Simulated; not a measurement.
Computed results, one entry a study.

```xyz
11
Lattice="6.320 0.000 0.000 0.000 3.160 0.000 0.000 0.000 24.822" Properties=species:S:1:pos:R:3 subject="Simulated STM of W(100)-(2x1)-Cl, hollow site" method="plane-wave DFT, r2SCAN, built-in PAW; Tersoff-Hamann images (and 3 further levels or steps)" program="unnamed code" settings_of_one_run="cutoff 500 eV, 10×20×1 k-mesh, Fermi-Dirac occupations, smearing width 0.05 eV, surface W(100)-(2x1)-Cl, hollow site, biases (-0.2, -0.7, -1.5, 0.2, 0.7, 1.5) V, heights (3, 5) Å" cost="6 runs, 16 min in all on 4 threads of Arm Neoverse V1, shared host (the runs of this entry)" notes="This run has no spin polarisation although its electron count is odd. The program’s warnings: published levels not confirmed and xc potential rough in thin density. The in-plane cell was held at the value typed in, not relaxed. Spin-orbit coupling is left out, which matters for the bands of elements this heavy." work_function="4.35 eV" filled_states_sample_bias_minus_0p2_v_setpoint_the_mean_density_at_3_a="corrugation 0.17 Å, highest over Cl" filled_states_sample_bias_minus_0p2_v_setpoint_the_mean_density_at_5_a="corrugation 0.20 Å, highest 1.8 Å off the nearest upper atom (W)" filled_states_sample_bias_minus_0p7_v_setpoint_the_mean_density_at_3_a="corrugation 0.22 Å, highest over Cl" filled_states_sample_bias_minus_0p7_v_setpoint_the_mean_density_at_5_a="corrugation 0.036 Å, highest over Cl" filled_states_sample_bias_minus_1p5_v_setpoint_the_mean_density_at_3_a="corrugation 0.41 Å, highest over Cl" filled_states_sample_bias_minus_1p5_v_setpoint_the_mean_density_at_5_a="corrugation 0.17 Å, highest over Cl" empty_states_sample_bias_plus_0p2_v_setpoint_the_mean_density_at_3_a="corrugation 0.24 Å, highest 1.8 Å off the nearest upper atom (W)" empty_states_sample_bias_plus_0p2_v_setpoint_the_mean_density_at_5_a="corrugation 0.28 Å, highest 1.8 Å off the nearest upper atom (W)" empty_states_sample_bias_plus_0p7_v_setpoint_the_mean_density_at_3_a="corrugation 0.41 Å, highest over Cl" empty_states_sample_bias_plus_0p7_v_setpoint_the_mean_density_at_5_a="corrugation 0.23 Å, highest over Cl" empty_states_sample_bias_plus_1p5_v_setpoint_the_mean_density_at_3_a="corrugation 0.58 Å, highest over Cl" empty_states_sample_bias_plus_1p5_v_setpoint_the_mean_density_at_5_a="corrugation 0.35 Å, highest over Cl"
W     0.000    0.000    8.500
W     3.160    0.000    8.500
W     1.580    1.580   10.080
W     4.740    1.580   10.080
W    -0.033    0.000   11.651
W     3.193    0.000   11.651
W     1.580    1.580   13.147
W     4.740    1.580   13.335
W     0.207    0.000   14.742
W     2.953    0.000   14.742
Cl    1.580    1.580   16.536
```

[Logs are printed without paths, hosts, clocks, repeated set-up lines and the standing remarks that a program may print on its own settings, such as how far it seeks lower states.]

[Hosts, paths, dates, database ids (printed as entryN), source tags and the programs' standing remarks are cut or masked in the printed files.]
